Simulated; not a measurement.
**random alloy of the tetragonal HfO2-TiO2 line, x = 0.1875 (96 atoms): close-ups with forces and charges**

The cell holds 96 atoms: 26 Hf, 64 O and 6 Ti. Its edges and angles: a = 10.059 Å, b = 10.059 Å, c = 10.362 Å, α = 90.0°, β = 90.0°, γ = 90.0°. It derives from HfO2 (tetragonal HfO2-TiO2) and TiO2, repeated 2×2×2. Tetragonal HfO2-TiO2: 96 atoms, 6 of 32 Hf sites given to Ti at random, cell and internal coordinates interpolated linearly between the end members (Vegard's rule); not relaxed, displaced by a Gaussian of 0.02 Å. Lattice constants are starting values near those of PBE.

Computed with an electronic-structure code: Kohn-Sham DFT, PBE, PAW (set soft_2), plane waves; cutoff 420 eV, Γ point, fixed occupations. Geometry: the geometry as built.

The whole cell was solved; only parts of it are printed.

Local excerpt of 34 atoms (numbers count through the whole input) about O54, which bears the longest force; x, y, z are measured from there.

```tsv
atom	x	y	z	distance (Å)	bonds	Löwdin charge (e)	Fx	Fy	Fz (eV/Å)
O54	0.00	0.00	0.00	0.00	4	-0.66	1.57	1.37	-0.26
Hf73	-1.22	-1.26	-0.99	2.01	8	1.42	-0.13	-0.02	-0.35
Ti7	1.28	1.28	-1.04	2.09	8	1.45	0.19	-0.35	-0.10
Hf32	1.27	-1.24	1.58	2.37	8	1.44	-0.23	0.35	-0.48
Hf50	-1.22	1.27	1.59	2.37	8	1.43	0.27	0.70	-0.50
O52	-2.45	0.02	0.54	2.51	4	-0.68	-0.88	-0.55	0.45
O65	0.06	0.03	-2.56	2.56	4	-0.68	1.02	-1.14	-0.75
O4	2.53	0.04	0.50	2.58	4	-0.68	-0.50	-0.47	0.32
O82	-0.01	-2.52	0.55	2.58	4	-0.67	0.72	0.62	-0.33
O53	0.02	0.01	2.61	2.61	4	-0.66	0.00	-0.09	-0.13
O58	0.04	2.58	0.53	2.63	4	-0.68	-0.38	-0.78	-0.20
O51	-2.50	-0.04	-2.03	3.22	4	-0.68	-0.16	0.32	-0.13
O57	0.07	2.49	-2.07	3.23	4	-0.66	0.43	-0.31	1.11
O81	0.01	-2.51	-2.05	3.24	4	-0.67	1.26	-0.83	0.64
O3	2.57	0.00	-2.05	3.29	4	-0.67	-1.37	1.47	0.10
O84	-2.52	-2.51	0.02	3.56	4	-0.68	0.06	-0.01	0.17
O36	2.54	-2.49	0.00	3.56	4	-0.67	-1.15	-1.24	-0.47
O12	2.52	2.51	0.02	3.56	4	-0.67	-0.42	-0.53	-0.90
O60	-2.50	2.54	0.01	3.56	4	-0.68	-0.22	0.13	0.33
O69	0.00	2.49	3.10	3.97	4	-0.67	-0.79	1.13	1.44
O93	-0.01	-2.48	3.12	3.99	4	-0.68	0.50	-0.22	0.27
O63	-2.48	0.02	3.13	4.00	4	-0.66	-0.39	0.24	-0.23
O15	2.52	0.04	3.13	4.02	4	-0.67	0.14	-0.55	0.04
Hf62	-1.21	1.27	-3.62	4.02	8	1.42	0.01	-0.36	0.54
Ti44	1.30	-1.25	-3.62	4.04	8	1.44	-0.03	0.00	0.48
Hf55	-3.74	1.26	-1.01	4.08	8	1.43	0.40	-0.22	-0.16
Hf49	-1.22	3.79	-1.01	4.11	8	1.44	0.59	-0.13	0.45
Ti31	1.30	-3.76	-1.02	4.11	8	1.45	-0.39	-0.12	-0.18
Hf25	3.80	-1.23	-1.01	4.12	8	1.42	-0.25	-0.12	-0.48
Hf74	-1.23	-3.73	1.58	4.24	8	1.42	0.30	-0.96	0.15
Hf2	3.77	1.28	1.53	4.27	8	1.43	0.00	-0.36	0.83
Hf80	-3.76	-1.28	1.59	4.28	8	1.44	0.19	0.68	-0.36
Hf8	1.30	3.80	1.58	4.32	8	1.42	-0.87	-0.19	-0.25
O71	-2.50	2.50	-2.55	4.36	4	-0.67	0.39	0.02	-0.10
```

The column of bonds counts only the pairs O-Hf within 2.82 Å, O-Ti within 2.64 Å; other neighbours, such as metal atoms beside each other in a compound, aren't counted, and periodic images can show an atom twice.

The surroundings of Ti56, one of the 6 Ti atoms, nearest first, numbered as they follow in the input and with coordinates relative to it.

```tsv
atom	x	y	z	distance (Å)	bonds	Löwdin charge (e)	Fx	Fy	Fz (eV/Å)
Ti56	0.00	0.00	0.00	0.00	8	1.45	0.15	0.04	0.21
O29	-1.25	1.24	1.02	2.03	4	-0.66	0.96	-0.71	-0.60
O76	1.31	1.23	-1.04	2.08	4	-0.67	-1.40	-0.98	0.73
O10	-1.27	-1.28	-1.03	2.08	4	-0.66	1.22	1.28	0.41
O59	1.26	-1.28	1.06	2.09	4	-0.67	-1.02	1.10	-0.74
O30	-1.25	1.24	-1.54	2.33	4	-0.68	0.31	-0.28	-0.04
O87	1.27	1.23	1.55	2.35	4	-0.66	0.46	-1.00	0.76
O21	-1.27	-1.25	1.56	2.37	4	-0.68	0.25	0.02	-0.08
O60	1.26	-1.26	-1.56	2.37	4	-0.68	-0.22	0.13	0.33
Hf26	-2.55	2.49	0.01	3.56	8	1.42	0.95	-0.23	-0.80
Hf74	2.52	2.53	0.01	3.57	8	1.42	0.30	-0.96	0.15
Hf2	-2.53	-2.52	-0.05	3.57	8	1.43	0.00	-0.36	0.83
Hf50	2.53	-2.53	0.01	3.58	8	1.43	0.27	0.70	-0.50
Hf1	-2.48	-0.03	-2.61	3.60	8	1.43	-0.44	-0.10	0.20
Ti61	2.49	-0.01	2.60	3.60	8	1.45	0.11	0.34	-0.33
Hf79	0.00	2.47	-2.62	3.60	8	1.44	-0.15	0.19	0.48
Hf67	0.02	-2.51	2.58	3.60	8	1.43	-0.88	0.03	-0.18
Hf49	2.53	-0.02	-2.59	3.62	8	1.44	0.59	-0.13	0.45
Hf55	0.01	-2.54	-2.58	3.62	8	1.43	0.40	-0.22	-0.16
Hf91	0.02	2.53	2.60	3.63	8	1.44	-0.24	-1.17	-0.16
Hf13	-2.53	-0.01	2.62	3.64	8	1.43	0.85	-0.59	-0.18
O42	-1.21	1.20	3.65	4.03	4	-0.68	-0.54	0.41	-0.34
```

The column of bonds counts only the pairs O-Hf within 2.82 Å, O-Ti within 2.64 Å; other neighbours, such as metal atoms beside each other in a compound, aren't counted, and periodic images can show an atom twice.

Local excerpt of 46 atoms (numbers count through the whole input) about O65, picked at random; x, y, z are measured from there.

```tsv
atom	x	y	z	distance (Å)	bonds	Löwdin charge (e)	Fx	Fy	Fz (eV/Å)
O65	0.00	0.00	0.00	0.00	4	-0.68	1.02	-1.14	-0.75
Hf62	-1.27	1.23	-1.06	2.06	8	1.42	0.01	-0.36	0.54
Ti44	1.24	-1.28	-1.06	2.07	8	1.44	-0.03	0.00	0.48
Ti7	1.22	1.25	1.52	2.31	8	1.45	0.19	-0.35	-0.10
Hf73	-1.28	-1.29	1.57	2.40	8	1.42	-0.13	-0.02	-0.35
O57	0.01	2.45	0.49	2.50	4	-0.66	0.43	-0.31	1.11
O54	-0.06	-0.03	2.56	2.56	4	-0.66	1.57	1.37	-0.26
O3	2.51	-0.04	0.51	2.56	4	-0.67	-1.37	1.47	0.10
O81	-0.05	-2.54	0.50	2.59	4	-0.67	1.26	-0.83	0.64
O66	-0.07	-0.01	-2.60	2.60	4	-0.68	0.34	-0.22	0.04
O51	-2.56	-0.07	0.53	2.61	4	-0.68	-0.16	0.32	-0.13
O16	2.46	-0.02	-2.04	3.20	4	-0.65	0.02	0.01	1.20
O70	-0.06	2.47	-2.05	3.21	4	-0.67	0.43	0.94	-0.66
O64	-2.55	0.00	-2.08	3.29	4	-0.67	-0.29	-0.47	-0.16
O94	-0.01	-2.55	-2.09	3.30	4	-0.67	0.79	1.05	0.97
O23	2.50	2.52	0.03	3.55	4	-0.68	0.91	-1.16	-1.08
O71	-2.56	2.47	0.01	3.55	4	-0.67	0.39	0.02	-0.10
O47	2.49	-2.54	-0.02	3.56	4	-0.67	-1.33	0.83	-0.69
O95	-2.55	-2.52	-0.01	3.58	4	-0.66	-0.09	-0.35	-0.03
O4	2.47	0.01	3.05	3.93	4	-0.68	-0.50	-0.47	0.32
O52	-2.51	-0.01	3.09	3.98	4	-0.68	-0.88	-0.55	0.45
O58	-0.02	2.54	3.09	4.00	4	-0.68	-0.38	-0.78	-0.20
Hf19	1.21	1.25	-3.62	4.02	8	1.42	-0.69	-0.28	-0.27
O82	-0.07	-2.55	3.11	4.02	4	-0.67	0.72	0.62	-0.33
Hf85	-1.35	-1.24	-3.63	4.07	8	1.43	1.36	-0.29	0.05
Hf20	1.24	3.76	-1.03	4.09	8	1.43	-0.68	-0.12	0.14
Ti14	3.75	1.23	-1.07	4.09	8	1.45	0.13	-0.36	0.53
Hf86	-1.32	-3.75	-1.04	4.11	8	1.43	0.87	-0.72	-0.17
Hf92	-3.79	-1.30	-1.07	4.15	8	1.44	-0.62	0.89	0.40
Hf25	3.74	-1.26	1.55	4.24	8	1.42	-0.25	-0.12	-0.48
Hf49	-1.28	3.75	1.54	4.26	8	1.44	0.59	-0.13	0.45
Ti31	1.24	-3.79	1.53	4.27	8	1.45	-0.39	-0.12	-0.18
Hf55	-3.81	1.23	1.55	4.29	8	1.43	0.40	-0.22	-0.16
O12	2.46	2.48	2.58	4.34	4	-0.67	-0.42	-0.53	-0.90
O24	2.45	2.46	-2.61	4.35	4	-0.67	0.64	0.57	0.64
O36	2.48	-2.52	2.56	4.37	4	-0.67	-1.15	-1.24	-0.47
O48	2.47	-2.52	-2.59	4.38	4	-0.68	-0.04	0.06	-0.19
O72	-2.56	2.47	-2.59	4.40	4	-0.66	1.17	1.47	-0.64
O60	-2.56	2.51	2.57	4.41	4	-0.68	-0.22	0.13	0.33
O96	-2.55	-2.54	-2.60	4.44	4	-0.66	-0.02	0.26	0.40
O84	-2.58	-2.54	2.57	4.44	4	-0.68	0.06	-0.01	0.17
Hf32	1.21	-1.27	4.13	4.49	8	1.44	-0.23	0.35	-0.48
Hf50	-1.28	1.24	4.15	4.51	8	1.43	0.27	0.70	-0.50
O17	4.99	-0.01	-0.01	4.99	4	-0.66	-0.74	0.77	-1.24
O89	-0.04	-5.03	-0.01	5.03	4	-0.68	0.27	-0.29	0.04
O89	-0.04	5.03	-0.01	5.03	4	-0.68	0.27	-0.29	0.04
```

The column of bonds counts only the pairs O-Hf within 2.82 Å, O-Ti within 2.64 Å; other neighbours, such as metal atoms beside each other in a compound, aren't counted, and periodic images can show an atom twice.

Length of the force by element:

```tsv
element	coordination	atoms	mean length of the force (eV/Å)	spread	least	most
Hf	all	26	0.840	0.292	0.379	1.39
O	all	64	0.952	0.612	0.154	2.10
Ti	all	6	0.456	0.116	0.259	0.654
```

Löwdin charges by element (they lack the spilled electrons, 0.031 e an atom on average):

```tsv
element	coordination	atoms	mean charge (e)	spread	least	most
Hf	all	26	1.43	0.0071	1.42	1.44
O	all	64	-0.671	0.0076	-0.688	-0.653
Ti	all	6	1.45	0.0032	1.44	1.45
```

Only the Γ point is sampled, in a cell whose shortest periodic width is 10 Å. The Löwdin charges lack the electrons that the projection spills, 0.031 e an atom on average.

The run (SCF and DOS, PBE, Hf13Ti3O32, 96 atoms, k-mesh 1×1×1, cutoff 420 eV) took 83 s on 4 threads of Arm Neoverse N1, shared host.

[Logs are printed without paths, hosts, clocks, repeated set-up lines and the standing remarks that a program may print on its own settings, such as how far it seeks lower states.]

[Hosts, paths, dates, database ids (printed as entryN), source tags and the programs' standing remarks are cut or masked in the printed files.]
